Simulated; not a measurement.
# Simulated STM of W(100)-c(2x2)-Mn surface alloy, part 3 of 5

What would an STM show on W(100)-c(2x2)-Mn surface alloy at several biases?

Plane-wave DFT, PBE, built-in PAW (the session's first sound run).

So far, work function, upper face (eV): step 2 (relaxing the slab) 3.82.

## Step 3: Images and spectra (continued)

Level of this step: plane-wave DFT, PBE, built-in PAW; Tersoff-Hamann images.

Local density of states 4 A over the top atom against energy, zero at the Fermi level; values in e/(Å³ eV):

```tsv
energy (eV)	mean over the cell	over Mn (atom 10)	over W (atom 9)
-1.90	2.1e-5	2.1e-5	2.3e-5
-1.70	2.1e-5	2.3e-5	2.0e-5
-1.50	2.1e-5	2.4e-5	1.9e-5
-1.30	2.1e-5	2.4e-5	1.4e-5
-1.10	1.6e-5	2.0e-5	8.5e-6
-0.90	1.6e-5	2.7e-5	6.2e-6
-0.70	5.5e-5	1.1e-4	1.4e-5
-0.50	4.5e-5	6.5e-5	2.8e-5
-0.30	6.9e-5	8.4e-5	5.8e-5
-0.10	9.9e-5	9.6e-5	1.0e-4
-0.05	8.2e-5	8.3e-5	8.4e-5
0.05	4.2e-4	3.9e-4	4.8e-4
0.10	2.7e-4	2.4e-4	3.1e-4
0.30	2.8e-4	2.4e-4	3.2e-4
0.50	1.8e-4	1.2e-4	2.5e-4
0.70	2.6e-4	1.4e-4	4.2e-4
0.90	2.9e-4	1.3e-4	5.0e-4
1.10	2.8e-4	1.7e-4	4.3e-4
1.30	2.2e-4	1.1e-4	4.3e-4
1.50	2.8e-4	1.5e-4	6.0e-4
1.70	3.5e-4	4.3e-4	4.0e-4
1.90	2.8e-4	4.7e-4	2.3e-4
```

Table of spin polarisation of the vacuum states at 4 A by energy, zero at the Fermi level:

```tsv
energy (eV)	mean over the cell	over Mn (atom 10)	over W (atom 9)
-1.90	0.782	0.912	0.666
-1.70	0.750	0.916	0.605
-1.50	0.606	0.713	0.500
-1.30	0.299	0.345	0.313
-1.10	-0.415	-0.372	-0.515
-0.90	0.321	0.567	0.0273
-0.70	0.727	0.856	0.432
-0.50	0.243	0.524	-0.255
-0.30	0.361	0.544	0.193
-0.10	-0.226	0.0293	-0.379
-0.05	0.246	0.515	0.0877
0.05	-0.224	-0.117	-0.285
0.10	-0.288	-0.142	-0.381
0.30	0.108	0.245	0.0341
0.50	-0.480	-0.325	-0.553
0.70	0.0460	-0.236	0.164
0.90	0.316	0.208	0.371
1.10	-0.354	-0.416	-0.339
1.30	-0.389	-0.290	-0.430
1.50	0.0112	-0.377	0.158
1.70	-0.0598	-0.650	0.622
1.90	-0.126	-0.475	0.580
```

States from -1 to 0 eV. The planar mean of the window's density by height over the top atom:

```tsv
height over the top atom (Å)	planar mean of the window's density (e/Å³)
1.50	0.00878
1.75	0.00563
2.00	0.00351
2.25	0.00215
2.50	0.00131
2.75	7.9e-4
3.00	4.7e-4
3.25	2.8e-4
3.50	1.6e-4
3.75	9.7e-5
4.00	5.7e-5
4.25	3.3e-5
4.50	1.9e-5
4.75	1.1e-5
5.00	6.4e-6
5.25	3.7e-6
5.50	2.1e-6
5.75	1.2e-6
6.00	7.0e-7
6.25	4.0e-7
6.50	2.3e-7
6.75	1.3e-7
7.00	7.5e-8
```

Projected DOS per atom over height of the atomic layer and energy from the Fermi level. Layers: W2 W2 W2 W2 MnW from below.

Values in states/eV, 22 rows by 5 columns, each cell a mean:
```
1.08 1.67 1.52 1.67 1.23
0.66 1.04 1.30 1.38 0.98
0.72 0.99 1.19 1.32 1.06
1.26 1.22 1.19 1.31 1.57
2.00 1.24 1.28 1.08 1.56
1.35 0.69 0.84 0.59 1.17
1.25 0.62 0.84 0.61 1.83
1.16 0.41 0.50 0.41 1.28
1.94 0.37 0.53 0.37 1.05
2.50 0.60 0.47 0.63 0.66
1.41 0.63 0.45 0.86 0.95
0.92 0.68 0.80 0.99 1.47
1.15 0.86 0.96 1.12 1.59
1.32 0.93 1.19 1.14 1.76
1.30 1.10 1.11 0.98 1.46
1.29 1.48 1.27 1.15 1.92
1.04 1.71 1.36 1.54 1.80
0.41 0.82 0.70 1.03 1.13
0.66 1.21 0.97 1.48 1.11
1.24 1.35 1.11 1.08 0.99
0.56 0.70 0.80 0.59 0.36
0.35 0.87 1.23 0.87 0.30
```
Columns: height of the atomic layer (Å) from 8.5 to 14.8; rows upwards: energy from the Fermi level (eV) from -4.97 to 3.22.

Site moment by atom:

```tsv
atom	site moment (μB)
W1	-0.01
W2	0.09
W3	-0.02
W4	-0.02
W5	-0.01
W6	0.08
W7	-0.07
W8	-0.07
W9	0.15
Mn10	3.73
```

Spin density in the ca plane at fractional y = 0.500, with atoms of W and Mn within 0.2 Å of it.

Values in e/Å³, 7 rows by 16 columns, each cell a mean:
```
0.0 0.0 0.0 0.0 0.0 0.0 0.0 0.0 0.0 0.0 0.0 0.0 0.0 0.0 0.0 0.0
0.0 0.0 0.0 0.0 0.0 0.0 0.0 0.0 0.1 0.0 0.0 0.0 0.0 0.0 0.0 0.0
0.0 0.0 0.0 0.0 0.0 0.0 0.0 0.3 1.2 0.1 0.0 0.0 0.0 0.0 0.0 0.0
0.0 0.0 0.0 0.0 0.0 0.0 0.0 0.9 3.4 0.1 0.0 0.0 0.0 0.0 0.0 0.0
0.0 0.0 0.0 0.0 0.0 0.0 0.0 0.2 0.5 0.1 0.0 0.0 0.0 0.0 0.0 0.0
0.0 0.0 0.0 0.0 0.0 0.0 0.0 0.0 0.0 0.0 0.0 0.0 0.0 0.0 0.0 0.0
0.0 0.0 0.0 0.0 0.0 0.0 0.0 0.0 0.0 0.0 0.0 0.0 0.0 0.0 0.0 0.0
```
Columns run along c (16.0 Å, from fractional 0.29 to 0.96 of the cell), rows up along a (4.5 Å). Atoms in or near the plane, at fractional coordinates: W at (0.36, 0.50), W at (0.43, 0.00), W at (0.49, 0.50), W at (0.56, 0.00), Mn at (0.63, 0.50).

Band density in the ca plane at fractional y = 0.500, with atoms of W and Mn within 0.2 Å of it.

Ten steps, logarithmic in the rise over the least value, from '0' (0.000 Å⁻³) to '9' (0.056 Å⁻³), each cell a mean:
```
11222223445322223445322222110000000000000000
12333344444333334444332222110000000000000000
23445554322234433333322222210000000000000000
24566665321235543322233332211000000000000000
24577776322345544322357743211000000000000000
23577775323565555321379853211000000000000000
23577776322455554321369853211000000000000000
24577775322345543322345533211000000000000000
23455554322234433322333322210000000000000000
23344444433333333444322222110000000000000000
12222334444322224545322222110000000000000000
11112223445322213444322222110000000000000000
```
Columns run along c (16.0 Å, from fractional 0.29 to 0.96 of the cell), rows up along a (4.5 Å). Atoms in or near the plane, at fractional coordinates: W at (0.36, 0.50), W at (0.43, 0.00), W at (0.49, 0.50), W at (0.56, 0.00), Mn at (0.63, 0.50).

Band density in the ca plane at fractional y = 0.500, with atoms of W and Mn within 0.2 Å of it.

Ten steps, logarithmic in the rise over the least value, from '0' (0.00 Å⁻³) to '9' (0.38 Å⁻³), each cell a mean:
```
12222334556432234555433222110000000000000000
22333445545432334555433322110000000000000000
23455555433233334443333322110000000000000000
24567776422234543322344432210000000000000000
24677886422345543321368743210000000000000000
24577775322454444321379853211000000000000000
24577776322454544321369853211000000000000000
24577776422245543322346543210000000000000000
23456665432234443333333332210000000000000000
23344455544333334554433322110000000000000000
12223345556432234555433222110000000000000000
12222234545432234545433222110000000000000000
```
Columns run along c (16.0 Å, from fractional 0.29 to 0.96 of the cell), rows up along a (4.5 Å). Atoms in or near the plane, at fractional coordinates: W at (0.36, 0.50), W at (0.43, 0.00), W at (0.49, 0.50), W at (0.56, 0.00), Mn at (0.63, 0.50).

By hand: a state at energy E under a flat barrier decays with κ = 0.512 √(barrier in eV) Å⁻¹. For the window at +0.1 V the mean barrier is 3.78 − (+0.05) = 3.73 eV, so κ = 0.99 Å⁻¹ for states at the zone centre; the fit gives 0.92 Å⁻¹. It is smaller, as where the barrier has not reached its full height so near the surface.

Over the biases and setpoints the corrugation runs from 0.017 to 0.72 Å.

## Step 4: Another functional: hamiltonian.xc = "lda"

This step: plane-wave DFT, LDA, built-in PAW; Tersoff-Hamann images, but for the change named below.

The geometry is kept and the functional is LDA; other changes against the main runs: but for the change named below files.

Input file input.yaml:

```yaml
crystal:
  lattice:
    - [4.4689148571, 0.0, 0.0]
    - [0.0, 4.4689148571, 0.0]
    - [0.0, 0.0, 23.62]
  atoms:
    - { symbol: W, position: [0.0, 0.0, 0.3598645216] }
    - { symbol: W, position: [0.5, 0.5, 0.3598645216] }
    - { symbol: W, position: [0.0, 0.5, 0.4267569856] }
    - { symbol: W, position: [0.5, 0.0, 0.4267569856] }
    - { symbol: W, position: [0.0, 0.0, 0.4929439949] }
    - { symbol: W, position: [0.5, 0.5, 0.4948677269] }
    - { symbol: W, position: [0.0, 0.5, 0.5628097218] }
    - { symbol: W, position: [0.5, 0.0, 0.5628097218] }
    - { symbol: W, position: [0.0, 0.0, 0.621516554] }
    - { symbol: Mn, position: [0.5, 0.5, 0.6287268198], spin: 3.5 }
magnetization:
  spin_polarized: true
kpoints:
  mp_grid: { grid: [14, 14, 1] }
hamiltonian:
  xc: lda
scf:
  occupations: { method: fermi_dirac, width: 0.05 }
  convergence: { dr2_threshold: 1.0e-09 }
  n_extra_bands: 22
efield:
  axis: 3
  dipole_correction: true
  ramp_position: 0.97
  ramp_width: 0.06
output:
  band_densities: [{ e_range: [-0.5, 0] }, { e_range: [0, 0.5] }]
  write_potential: true
  write_density: true
  volumetric_format: npy
```

Launch:

```sh
> dft run input.yaml --threads 4 --pin off --max-ram 12288MiB --backend cpu --events-out ev --progress --plain --runs-dir out
```

Numbers of over 12 decimals in the logs are rounded to 6 here.

Log:

```text
[...]
Crystal: 10 atoms, lattice volume = 471.720 Å³
Basis set: ecut = 420 eV, 9263 PW (Γ)
Bands: 93, of which v1, the nominal top of the filled ones, is band 71 counted from 1 (70 counted from 0)
Symmetry: 8 space group operations
k-points: 36 of 196
[...]
Starting moments: Σ|m| = 3.5 μB on 1 of 10 sites
[...]
SCF iter   1: F=—  HF=-95005.572882 eV  |F-HF|=—  |Δ(HF+E_count)|=         —  Δρ=2.57e-2 (↑2.30e-2 ↓2.57e-2)  dr2=6.97e1  dr2_m=4.62e-1  M=4.432 μB ∫|m|=4.544 μB  β_m=1.00  ethr=3.10e-3  p=-0.000 e·Å  D=-4.68e-8 V/Å  ΔV_dip=0.00 eV  dr2_dipole=2.57e0  V_vac-E_F(+/−)=7.17/7.17 eV  ⟨swp⟩=9.3  Hψ=32330  notcnv=0  defer=73
[...]
SCF iter  17: F=-94998.718515 eV  HF=-94998.718515 eV  |F-HF|=1.16e-10  |Δ(HF+E_count)|=   1.04e-8  Δρ=7.00e-8 (↑6.41e-8 ↓7.00e-8)  dr2=1.15e-10  dr2_m=3.09e-12  M=4.102 μB ∫|m|=4.583 μB  ethr=1.00e-12  p=0.041 e·Å  D=1.59e-2 V/Å  ΔV_dip=-0.38 eV  dr2_dipole=6.03e-12  V_vac-E_F(+/−)=4.12/4.49 eV  ⟨swp⟩=1.4  Hψ=15510  notcnv=0
SCF 1 converged in 17 iterations: F = -94998.718515 eV  dr2 = 1.15e-10
[...]
SCF converged after 17 iterations
Magnetization: 4.1021 μB (72.5511 up, 68.4489 down)
Absolute magnetization: 4.5888 μB (∫|ρ↑−ρ↓|, with the PAW one-centre terms)
[...]
Per-site moments (μB) at R_I (Å): [(-0.016300, 1.128864), (0.073776, 1.128864), (-0.015407, 1.124910), (-0.015407, 1.124910), (-0.00986192, 1.124910), (0.065259, 1.134799), (-0.047334, 1.084774), (-0.047334, 1.084774), (0.121380, 1.084774), (3.604062, 1.123404)]
Free energy (F): -94998.718515 eV
[...]
Internal energy: -94998.636936 eV  (E = F + TS)
E sigma→0 (E₀):  -94998.677725 eV
Entropy (-TS):   -0.081579 eV (-8.158 meV/atom)
Fermi energy:    4.365453 eV
Dipole field:    D = 0.015919 V/Å  (p = 0.041500 e·Å, saw-weighted, corrected)
Work function:   Φ+ = 4.1166 eV   Φ− = 4.4926 eV
[...]
--- Band table (eV; the first three rows and the last of 72) ---
  k-point 0 ↑: bands = [... 67 lower, 3.6146, 4.0477, 4.0523, 4.1154, 4.1154, 4.6761, 5.0703, 5.3644, ... 18 higher]
  k-point 1 ↑: bands = [... 67 lower, 3.6514, 3.7632, 4.0597, 4.0778, 4.4186, 4.6861, 5.0587, 5.0613, ... 18 higher]
  k-point 2 ↑: bands = [... 67 lower, 3.6141, 3.6962, 3.9747, 4.0344, 4.4468, 4.7562, 4.8718, 5.0795, ... 18 higher]
  k-point 35 ↓: bands = [... 67 lower, 4.1898, 4.3996, 4.7881, 4.7881, 4.9086, 5.3180, 5.4070, 5.6168, ... 18 higher]
--- Band densities, each state counted as filled ---
  window                                       electrons  max residual (eV)  cut levels
  e_range: [-0.5, 0]                 2.545918 + 2.433673             2.9e-6           0
  e_range: [0, 0.5]                  1.943878 + 2.602041             9.2e-6           0
```

Run time: 3.6 min. Hardware: 4 threads of Arm Neoverse V1, shared host; peak memory 3.3 GiB; 14 min of CPU time.

This step gave:

```
energy at zero smearing        : -94998.6777 eV
total moment                   : 4.102 μB
work function, upper face      : 4.117 eV
work function, lower face      : 4.493 eV
dipole along the normal        : 0.04150 e·Å
decay constant at -0.5 V       : 1.091 Å⁻¹
decay constant at +0.5 V       : 0.9947 Å⁻¹
step between the vacuum levels : -0.3760 eV
```

Tip height over the top atom over a1 and a2. Constant current at the density 8.107e-04 e/Å^3, sample bias -0.5 V.

Ten even steps from '_' (2.43 Å) to '@' (2.64 Å), each cell a mean:
```
::::::::::::......__________________________......::::::::::
::::::::::::..........__________________..........::::::::::
::::::::::::......................................::::::::::
..........::::::::::::::::::::::::::::::::::::::::::........
..........::::::::--------==========--------::::::::........
..........::::::----====++++++++++++++====----::::::........
______....::::--====++******######******++====--::::....____
______....::----==++****####%%%%%%####****++==----::....____
______....::--==++**####%%%%@@@@@@%%%%####**++==--::....____
______....::--==++**##%%%%@@@@@@@@@@%%%%##**++==--::....____
________..::--==++**##%%@@@@@@@@@@@@@@%%##**++==--::..______
______....::--==++**##%%%%@@@@@@@@@@%%%%##**++==--::....____
______....::--==++**####%%%%@@@@@@%%%%####**++==--::....____
______....::--====++**####%%%%%%%%%%####**++====--::....____
______....::::--====++****##########****++====--::::....____
..........::::----====++++++******++++++====----::::........
..........::::::::----==================----::::::::........
..........::::::::::::::--------------::::::::::::::........
::::::::::::..............::::::::::..............::::::::::
::::::::::::..............__________..............::::::::::
::::::::::::......__________________________......::::::::::
::::::::::::......__________________________......::::::::::
```
Columns: a1 from 0 to 0.967; rows upwards: a2 from 0 to 0.967.

Tip height over the top atom over a1 and a2. Constant current at the density 8.268e-04 e/Å^3, sample bias -0.5 V, tip polarisation 0.4 along the up spin.

Ten even steps from '0' (2.40 Å) to '9' (2.71 Å), each cell a mean:
```
000000000000000000000000000000
000000000000000000000000000000
000000001111111111111110000000
000000111222333333322211100000
000001122333444444433322110000
000011223445556665554432211000
000012234556677777665543221000
000012345567788888776554321000
000112345678889998887654321100
000112345678999999987654321100
000123456778999999987765432100
000122356678999999987665322100
000112345678899999887654321100
000012345667888888876654321000
000012234556777777765543221000
000011233445566666554433211000
000001122334445554443322110000
000000111222333333322211100000
000000001111222222211110000000
000000000000111111100000000000
000000000000000000000000000000
000000000000000000000000000000
```
Columns: a1 from 0 to 0.967; rows upwards: a2 from 0 to 0.967.

Tip height over the top atom over a1 and a2. Constant current at the density 1.771e-03 e/Å^3, sample bias +0.5 V.

Ten even steps from '_' (2.37 Å) to '@' (2.72 Å), each cell a mean:
```
@@@@@@@@%%%%##**++==--::..__________..::--==++**##%%%%@@@@@@
@@@@@@%%%%####**++==--::..__________..::--==++**####%%%%@@@@
%%%%%%%%####**++====--::..__________..::--====++**####%%%%%%
##########**++++==--::::..__________..::::--==++++**########
**********++++==----::....__________....::----==++++********
++++++++======----::::....__________....::::----======++++++
======--------::::::....______________....::::::--------====
::::::::::::::..........______________..........::::::::::::
....................______________________..................
____________________________________________________________
____________________________________________________________
____________________________________________________________
................______________________________..............
::::::::::............__________________............::::::::
------------::::::......______________......::::::----------
++++++======----::::......__________......::::----======++++
********++++====----::....__________....::----====++++******
########****++++==--::....__________....::--==++++****######
%%%%%%%%####**++==----::..__________..::----==++**####%%%%%%
@@@@@@%%%%##****++==--::..__________..::--==++****##%%%%@@@@
@@@@@@@@%%%%##**++==--::..__________..::--==++**##%%%%@@@@@@
@@@@@@@@%%%%##**++==--::..__________..::--==++**##%%%%@@@@@@
```
Columns: a1 from 0 to 0.967; rows upwards: a2 from 0 to 0.967.

Tip height over the top atom over a1 and a2. Constant current at the density 1.634e-03 e/Å^3, sample bias +0.5 V, tip polarisation 0.4 along the up spin.

Ten even steps from '0' (2.36 Å) to '9' (2.71 Å), each cell a mean:
```
999988765432100000123456788999
999887665432100000123456678899
888877654332100000123345677888
777766554322110001122345566777
666655543322111111122334555666
555544433222111111122233444555
333333322221111111112222333333
222222222221111111112222222222
111111111111111111111111111111
000000111111111111111111100000
000000011111111111111111000000
000000111111111111111111100000
111111111111111111111111111111
222222222111111111111122222222
333333222221111111112222233333
544444333222111111122233344444
666555443322111111122334455566
777766544322110001122344566777
888776654332100000123345667788
999887665432100000123456678899
999987765432100000123456778999
999988765432100000123456788999
```
Columns: a1 from 0 to 0.967; rows upwards: a2 from 0 to 0.967.

Site moment by atom:

```tsv
atom	site moment (μB)
W1	-0.02
W2	0.07
W3	-0.02
W4	-0.02
W5	-0.01
W6	0.07
W7	-0.05
W8	-0.05
W9	0.12
Mn10	3.60
```

The work function comes to 4.12 eV, +0.34 eV from the first level.

(Continued in part 4 of 5.)

[Logs are printed without paths, hosts, clocks, repeated set-up lines and the standing remarks that a program may print on its own settings, such as how far it seeks lower states.]

[Hosts, paths, dates, database ids (printed as entryN), source tags and the programs' standing remarks are cut or masked in the printed files.]
